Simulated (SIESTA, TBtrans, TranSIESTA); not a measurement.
# Transport through Ag chain with one Cl atom in line (relaxed at zero bias, lead layers held), part 2 of 3

How does Ag chain with one Cl atom in line (relaxed at zero bias, lead layers held) carry current as the voltage rises? The current runs along the third cell vector; the first and last atoms are layers of the leads.

SIESTA 5.4.2, TranSIESTA 5.4.2 and TBtrans 5.4.2; LDA, numerical atomic orbitals (DZP), PseudoDojo norm-conserving files converted to PSML; Green functions with half-infinite leads (the session's first sound run).

So far, transmission at the Fermi level: step 5 (T(E) at 0 V) 0.215; step 7 (bias 0.1 V) 0.215. Also open channels of the lead: step 5 1.000.

**8. The open system under bias, case first run, bias 0.2 V**

This step: LDA, numerical atomic orbitals (DZP), PseudoDojo norm-conserving files converted to PSML; open system by non-equilibrium Green functions (TranSIESTA 5.4.2).

The bias moves on to 0.2 V from the last converged density.

The input, DEV.fdf:

```
SystemLabel DEV
NumberOfAtoms 11
NumberOfSpecies 2
%block ChemicalSpeciesLabel
  1 47 Ag
  2 17 Cl
%endblock ChemicalSpeciesLabel
LatticeConstant 1.0 Ang
%block LatticeVectors
  9.000000 0.000000 0.000000
  0.000000 9.000000 0.000000
  0.000000 0.000000 28.318600
%endblock LatticeVectors
AtomicCoordinatesFormat Ang
%block AtomicCoordinatesAndAtomicSpecies
  4.500000 4.500000 1.330000 1
  4.500000 4.500000 3.990000 1
  4.500000 4.500000 6.650000 1
  4.500000 4.500000 9.216335 1
  4.500000 4.500000 11.798749 1
  4.500000 4.500000 14.159300 2
  4.500000 4.500000 16.519851 1
  4.500000 4.500000 19.102265 1
  4.500000 4.500000 21.668600 1
  4.500000 4.500000 24.328600 1
  4.500000 4.500000 26.988600 1
%endblock AtomicCoordinatesAndAtomicSpecies
XC.Functional LDA
XC.Authors PW92
PAO.BasisSize DZP
PAO.EnergyShift 0.01 Ry
PAO.SplitNorm 0.15
Mesh.Cutoff 300 Ry
ElectronicTemperature 300 K
Spin non-polarized
MaxSCFIterations 120
SCF.MustConverge true
SCF.DM.Tolerance 0.002
SCF.H.Tolerance 0.03 eV
TS.SCF.DM.Tolerance 0.0001
TS.SCF.H.Tolerance 3.675e-04 Ry
SCF.Mixer.Method Pulay
SCF.Mixer.Weight 0.1
SCF.Mixer.History 4
WriteMullikenPop 1
%block kgrid.MonkhorstPack
  1 0 0 0.0
  0 1 0 0.0
  0 0 6 0.0
%endblock kgrid.MonkhorstPack
%block TS.Elecs
  Left
  Right
%endblock TS.Elecs
%block TS.Elec.Left
  HS ELEC.TSHS
  DM-init bulk
  chemical-potential Left
  semi-inf-direction -A3
  electrode-position 1
  bulk true
  Eta 0.0001 eV
  Out-of-core true
  tbt.Out-of-core false
%endblock TS.Elec.Left
%block TS.Elec.Right
  HS ELEC.TSHS
  DM-init bulk
  chemical-potential Right
  semi-inf-direction +A3
  electrode-position end -1
  bulk true
  Eta 0.0001 eV
  Out-of-core true
  tbt.Out-of-core false
%endblock TS.Elec.Right
%block TS.ChemPots
  Left
  Right
%endblock TS.ChemPots
%block TS.ChemPot.Left
  mu V/2
  contour.eq
    begin
      C-Left
      T-Left
    end
%endblock TS.ChemPot.Left
%block TS.Contour.C-Left
  part circle
  from -110.0 eV + V/2 to -10 kT + V/2
  points 40
  method g-legendre
%endblock TS.Contour.C-Left
%block TS.Contour.T-Left
  part tail
  from prev to inf
  points 10
  method g-fermi
%endblock TS.Contour.T-Left
%block TS.ChemPot.Right
  mu -V/2
  contour.eq
    begin
      C-Right
      T-Right
    end
%endblock TS.ChemPot.Right
%block TS.Contour.C-Right
  part circle
  from -110.0 eV - V/2 to -10 kT - V/2
  points 40
  method g-legendre
%endblock TS.Contour.C-Right
%block TS.Contour.T-Right
  part tail
  from prev to inf
  points 10
  method g-fermi
%endblock TS.Contour.T-Right
TS.Elecs.Neglect.Principal true
TS.Contours.Eq.Pole 2.5 eV
%block TS.Contours.nEq
  neq
%endblock TS.Contours.nEq
%block TS.Contour.nEq.neq
  part line
  from -|V|/2 - 5 kT to |V|/2 + 5 kT
  delta 0.02 eV
  method mid-rule
%endblock TS.Contour.nEq.neq
SaveElectrostaticPotential true
DM.UseSaveDM true
SolutionMethod transiesta
TS.Voltage 0.2 eV
TS.SCF.dQ.Converge false
TS.Contours.nEq.Eta 0.005 eV
```

Run with:

```sh
$ OMP_NUM_THREADS=1 mpirun -n 4 siesta DEV.fdf > main.scf0.2.out
```

Run time: 4.9 s. Hardware: 4 MPI ranks of Arm Neoverse V2, shared host; peak memory 0.92 GiB.

Electrostatic, mean over the points within 1.5 Å of the atoms' projections. Table of potential energy less that at 0 V, bias 0.2 V by z:

```
z (Å)  potential energy less that at 0 V, bias 0.2 V (eV)
    0                                              0.1000
    1                                              0.0962
    2                                              0.0925
    3                                              0.0887
    4                                              0.0851
    5                                              0.0815
    6                                              0.0786
    7                                              0.0771
    8                                              0.0715
    9                                              0.0786
   10                                              0.0950
   11                                              0.0837
   12                                              0.0430
   13                                              0.0116
   14                                              4.9e-5
   15                                            -0.00758
   16                                             -0.0360
   17                                             -0.0734
   18                                             -0.0959
   19                                             -0.0876
   20                                             -0.0755
   21                                             -0.0775
   22                                             -0.0802
   23                                             -0.0821
   24                                             -0.0851
   25                                             -0.0886
   26                                             -0.0921
   27                                             -0.0958
   28                                             -0.0995
```

The open region is not held to a fixed charge; it ends 0.091 electron over neutrality, which can shift levels.

**9. Transmission and current under bias, case first run, bias 0.2 V**

This step: LDA, numerical atomic orbitals (DZP), PseudoDojo norm-conserving files converted to PSML; open system by non-equilibrium Green functions (TBtrans 5.4.2).

The input, TBT.fdf:

```
TS.Voltage 0.2 eV
%block TBT.k
  1 0 0 0.0
  0 1 0 0.0
  0 0 1 0.0
%endblock TBT.k
%block TBT.Contour.line
  from -2.0125 eV to 2.0125 eV
  delta 0.025 eV
  method mid-rule
%endblock TBT.Contour.line
TBT.T.Bulk true
TBT.DOS.Gf true
TBT.T.Eig 3
TBT.Elecs.Eta 0.0001 eV
TBT.DOS.A true
TBT.Current.Orb true
%include DEV.fdf
```

Run with:

```sh
$ OMP_NUM_THREADS=1 mpirun -n 4 tbtrans TBT.fdf > main.tbt0.2.out
```

The job ended after 1.4 s (4 MPI ranks; peak memory 0.19 GiB).

One spin; bias 0.2 V; set to 0 where a lead has no channel. Table of transmission by energy, zero at the mean Fermi level:

energy (eV), transmission and a bar:
```
   -2.000       1.71 #################
   -1.900       1.91 ###################
   -1.800       2.25 #######################
   -1.700       2.75 ############################
   -1.650       2.94 ##############################
   -1.600       0.95 ##########
   -1.500       0.61 ######
   -1.400       0.00 
   -1.300       0.00 
   -1.200       0.00 
   -1.100       0.00 
   -1.000       0.00 
   -0.900       0.01 
   -0.800       0.03 
   -0.700       0.07 #
   -0.600       0.12 #
   -0.500       0.19 ##
   -0.400       0.24 ##
   -0.300       0.26 ###
   -0.275       0.26 ###
   -0.200       0.26 ###
   -0.100       0.24 ##
    0.000       0.21 ##
    0.100       0.19 ##
    0.200       0.17 ##
    0.300       0.16 ##
    0.400       0.15 ##
    0.500       0.15 #
    0.600       0.14 #
    0.700       0.14 #
    0.800       0.14 #
    0.900       0.14 #
    1.000       0.14 #
    1.100       0.15 #
    1.200       0.15 ##
    1.300       0.16 ##
    1.400       0.16 ##
    1.500       0.17 ##
    1.600       0.17 ##
    1.700       0.18 ##
    1.800       0.19 ##
    1.900       0.20 ##
    2.000       0.20 ##
```

The current is 3.32 μA for both spins, so I/V is 0.214 G0. TBtrans prints one spin, half of that. By hand: Landauer's sum over the window from -0.1 to 0.1 eV: T at five even points is 0.238, 0.226, 0.214, 0.202, 0.192, Simpson's rule gives a mean of 0.214, and I ≈ 77.48 µS × 0.214 × 0.2 V = 3.32 μA, with sharp Fermi edges.

**10. The open system under bias, case first run, bias 0.4 V**

This step: LDA, numerical atomic orbitals (DZP), PseudoDojo norm-conserving files converted to PSML; open system by non-equilibrium Green functions (TranSIESTA 5.4.2).

The bias moves on to 0.4 V from the last converged density.

DEV.fdf, as its differences from that of step 8:

```diff
@@ -134,3 +134,3 @@
 SolutionMethod transiesta
-TS.Voltage 0.2 eV
+TS.Voltage 0.4 eV
 TS.SCF.dQ.Converge false
```

Run with:

```sh
$ OMP_NUM_THREADS=1 mpirun -n 4 siesta DEV.fdf > main.scf0.4.out
```

Elapsed: 5.3 s, on 4 MPI ranks; peak memory 0.92 GiB.

Electrostatic, mean over the points within 1.5 Å of the atoms' projections. Table of potential energy less that at 0 V, bias 0.4 V by z:

z (Å), potential energy less that at 0 V, bias 0.4 V (eV) and a bar from the least value:
```
        0      0.200 ##############################
        1      0.192 #############################
        2      0.185 #############################
        3      0.177 ############################
        4      0.169 ############################
        5      0.161 ###########################
        6      0.154 ###########################
        7      0.150 ##########################
        8      0.138 #########################
        9      0.150 ##########################
       10      0.186 #############################
       11      0.164 ###########################
       12      0.080 #####################
       13      0.019 ################
       14     -0.004 ###############
       15     -0.019 ##############
       16     -0.078 #########
       17     -0.151 ####
       18     -0.194 
       19     -0.179 ##
       20     -0.155 ###
       21     -0.158 ###
       22     -0.163 ###
       23     -0.166 ###
       24     -0.171 ##
       25     -0.177 ##
       26     -0.184 #
       27     -0.192 #
       28     -0.199
```

The open region is not held to a fixed charge; it ends 0.089 electron over neutrality, which can shift levels.

**11. Transmission and current under bias, case first run, bias 0.4 V**

This step: LDA, numerical atomic orbitals (DZP), PseudoDojo norm-conserving files converted to PSML; open system by non-equilibrium Green functions (TBtrans 5.4.2).

TBT.fdf, as its differences from that of step 9:

```diff
@@ -1,2 +1,2 @@
-TS.Voltage 0.2 eV
+TS.Voltage 0.4 eV
 %block TBT.k
```

Run with:

```sh
$ OMP_NUM_THREADS=1 mpirun -n 4 tbtrans TBT.fdf > main.tbt0.4.out
```

Wall time 1.5 s (4 MPI ranks); peak memory 0.19 GiB.

One spin; bias 0.4 V; set to 0 where a lead has no channel. Table of transmission by energy, zero at the mean Fermi level:

```csv
energy (eV),transmission
-2.000,1.74
-1.800,2.42
-1.725,2.94
-1.600,0.737
-1.400,0
-1.200,0.0543
-1.000,0
-0.800,0.0251
-0.600,0.113
-0.400,0.219
-0.250,0.246
-0.200,0.244
0.000,0.210
0.200,0.175
0.400,0.153
0.600,0.143
0.800,0.141
1.000,0.145
1.200,0.152
1.400,0.163
1.600,0.176
1.800,0.191
2.000,0.205
```

The current is 6.50 μA for both spins, so I/V is 0.210 G0. TBtrans prints one spin, half of that. By hand: Landauer's sum over the window from -0.2 to 0.2 eV: T at five even points is 0.244, 0.230, 0.210, 0.191, 0.175, Simpson's rule gives a mean of 0.210, and I ≈ 77.48 µS × 0.210 × 0.4 V = 6.51 μA, with sharp Fermi edges.

**12. Transmission and current under bias, case first run, bias 0.7 V**

The self-consistent run for this step, of the same form as before, is left out; it ended after 8 cycles with 0.085 electron out of balance.

TBT.fdf, as its differences from that of step 11:

```diff
@@ -1,2 +1,2 @@
-TS.Voltage 0.4 eV
+TS.Voltage 0.7 eV
 %block TBT.k
```

Run with:

```sh
$ OMP_NUM_THREADS=1 mpirun -n 4 tbtrans TBT.fdf > main.tbt0.7.out
```

It took 1.4 s on 4 MPI ranks; peak memory 0.19 GiB.

One spin; bias 0.7 V; set to 0 where a lead has no channel. Transmission against energy, zero at the mean Fermi level:

```
energy (eV)  transmission
     -2.000          1.87
     -1.875          2.49
     -1.800         0.949
     -1.600             0
     -1.400        0.0934
     -1.200         0.119
     -1.000             0
     -0.800             0
     -0.600        0.0843
     -0.400         0.178
     -0.200         0.215
      0.000         0.200
      0.200         0.174
      0.400         0.156
      0.600         0.147
      0.800         0.145
      1.000         0.149
      1.200         0.157
      1.400         0.168
      1.600         0.181
      1.800         0.195
      2.000         0.209
```

The current is 10.5 μA for both spins, so I/V is 0.193 G0. TBtrans prints one spin, half of that.

**13. Current against voltage, case first run**

This step: LDA, numerical atomic orbitals (DZP), PseudoDojo norm-conserving files converted to PSML; open system by non-equilibrium Green functions (SIESTA post-processed).

The currents of all voltages are gathered, beside the estimate that a fixed zero-bias T(E) would give.

Table of current through one cell, both spins by bias:

| bias (V) | self-consistent (μA) | from the zero-bias transmission (μA) |
| --- | --- | --- |
| 0.000 | 0 | 0 |
| 0.100 | 1.67 | 1.67 |
| 0.200 | 3.32 | 3.35 |
| 0.400 | 6.50 | 6.72 |
| 0.700 | 10.5 | 11.7 |

**14. The open system under bias, case bias reversed, bias -0.1 V**

This step: LDA, numerical atomic orbitals (DZP), PseudoDojo norm-conserving files converted to PSML; open system by non-equilibrium Green functions (TranSIESTA 5.4.2).

The bias is reversed, starting again from a zero-bias density: -0.1 V.

DEV.fdf, as its differences from that of step 10:

```diff
@@ -134,3 +134,3 @@
 SolutionMethod transiesta
-TS.Voltage 0.4 eV
+TS.Voltage -0.1 eV
 TS.SCF.dQ.Converge false
```

Run with:

```sh
$ OMP_NUM_THREADS=1 mpirun -n 4 siesta DEV.fdf > reverse.scf-0.1.out
```

It took 4.9 s on 4 MPI ranks; peak memory 0.99 GiB.

Electrostatic, mean over the points within 1.5 Å of the atoms' projections. Potential energy less that at 0 V, bias -0.1 V against z:

```csv
z (Å),"potential energy less that at 0 V, bias -0.1 V (eV)"
0,-0.05
1,-0.0481
2,-0.0463
3,-0.0445
4,-0.0426
5,-0.0410
6,-0.0398
7,-0.0391
8,-0.0365
9,-0.0402
10,-0.0471
11,-0.0415
12,-0.0224
13,-0.00626
14,-2.9e-4
15,0.00351
16,0.0172
17,0.0367
18,0.0489
19,0.0435
20,0.0370
21,0.0382
22,0.0396
23,0.0408
24,0.0424
25,0.0442
26,0.0460
27,0.0479
28,0.0497
```

The open region is not held to a fixed charge; it ends 0.091 electron over neutrality, which can shift levels.

**15. Transmission and current under bias, case bias reversed, bias -0.1 V**

This step: LDA, numerical atomic orbitals (DZP), PseudoDojo norm-conserving files converted to PSML; open system by non-equilibrium Green functions (TBtrans 5.4.2).

TBT.fdf, as its differences from that of step 12:

```diff
@@ -1,2 +1,2 @@
-TS.Voltage 0.7 eV
+TS.Voltage -0.1 eV
 %block TBT.k
```

Run with:

```sh
$ OMP_NUM_THREADS=1 mpirun -n 4 tbtrans TBT.fdf > reverse.tbt-0.1.out
```

Elapsed: 1.5 s, on 4 MPI ranks; peak memory 0.2 GiB.

One spin; bias -0.1 V; set to 0 where a lead has no channel. The transmission by energy, zero at the mean Fermi level:

| energy (eV) | transmission |
| --- | --- |
| -2.000 | 1.70 |
| -1.800 | 2.22 |
| -1.625 | 2.92 |
| -1.600 | 2.87 |
| -1.400 | 0 |
| -1.200 | 0 |
| -1.000 | 0.00413 |
| -0.800 | 0.0333 |
| -0.600 | 0.123 |
| -0.400 | 0.247 |
| -0.275 | 0.270 |
| -0.200 | 0.262 |
| 0.000 | 0.215 |
| 0.200 | 0.174 |
| 0.400 | 0.151 |
| 0.600 | 0.141 |
| 0.800 | 0.139 |
| 1.000 | 0.142 |
| 1.200 | 0.150 |
| 1.400 | 0.161 |
| 1.600 | 0.174 |
| 1.800 | 0.188 |
| 2.000 | 0.204 |

The current is -1.67 μA for both spins, so I/V is 0.215 G0. TBtrans prints one spin, half of that. By hand: Landauer's sum over the window from -0.05 to 0.05 eV: T at five even points is 0.227, 0.221, 0.215, 0.209, 0.203, Simpson's rule gives a mean of 0.215, and I ≈ 77.48 µS × 0.215 × -0.1 V = -1.67 μA, with sharp Fermi edges.

**16. Transmission and current under bias, case bias reversed, bias -0.2 V**

The self-consistent run for this step, of the same form as before, is left out; it ended after 7 cycles with 0.091 electron out of balance.

TBT.fdf, as its differences from that of step 15:

```diff
@@ -1,2 +1,2 @@
-TS.Voltage -0.1 eV
+TS.Voltage -0.2 eV
 %block TBT.k
```

Run with:

```sh
$ OMP_NUM_THREADS=1 mpirun -n 4 tbtrans TBT.fdf > reverse.tbt-0.2.out
```

Wall time 1.4 s (4 MPI ranks); peak memory 0.21 GiB.

One spin; bias -0.2 V; set to 0 where a lead has no channel. Table of transmission by energy, zero at the mean Fermi level:

```csv
energy (eV),transmission
-2.000,1.71
-1.800,2.25
-1.650,2.94
-1.600,0.946
-1.400,0
-1.200,0
-1.000,0
-0.800,0.0322
-0.600,0.121
-0.400,0.241
-0.275,0.264
-0.200,0.258
0.000,0.214
0.200,0.174
0.400,0.152
0.600,0.141
0.800,0.139
1.000,0.143
1.200,0.150
1.400,0.161
1.600,0.174
1.800,0.189
2.000,0.204
```

The current is -3.32 μA for both spins, so I/V is 0.214 G0. TBtrans prints one spin, half of that.

**17. Self-consistent junction under bias, case bias reversed, bias -0.4 V**

This step: LDA, numerical atomic orbitals (DZP), PseudoDojo norm-conserving files converted to PSML; open system by non-equilibrium Green functions (TranSIESTA 5.4.2).

The bias moves on to -0.4 V from the last converged density.

DEV.fdf, as its differences from that of step 14:

```diff
@@ -134,3 +134,3 @@
 SolutionMethod transiesta
-TS.Voltage -0.1 eV
+TS.Voltage -0.4 eV
 TS.SCF.dQ.Converge false
```

Run with:

```sh
$ OMP_NUM_THREADS=1 mpirun -n 4 siesta DEV.fdf > reverse.scf-0.4.out
```

Wall time 5.3 s (4 MPI ranks); peak memory 0.92 GiB.

[end of part 2 of 3]

[Logs are printed without paths, hosts, clocks, repeated set-up lines and the standing remarks that a program may print on its own settings, such as how far it seeks lower states.]

[Hosts, paths, dates, database ids (printed as entryN), source tags and the programs' standing remarks are cut or masked in the printed files.]
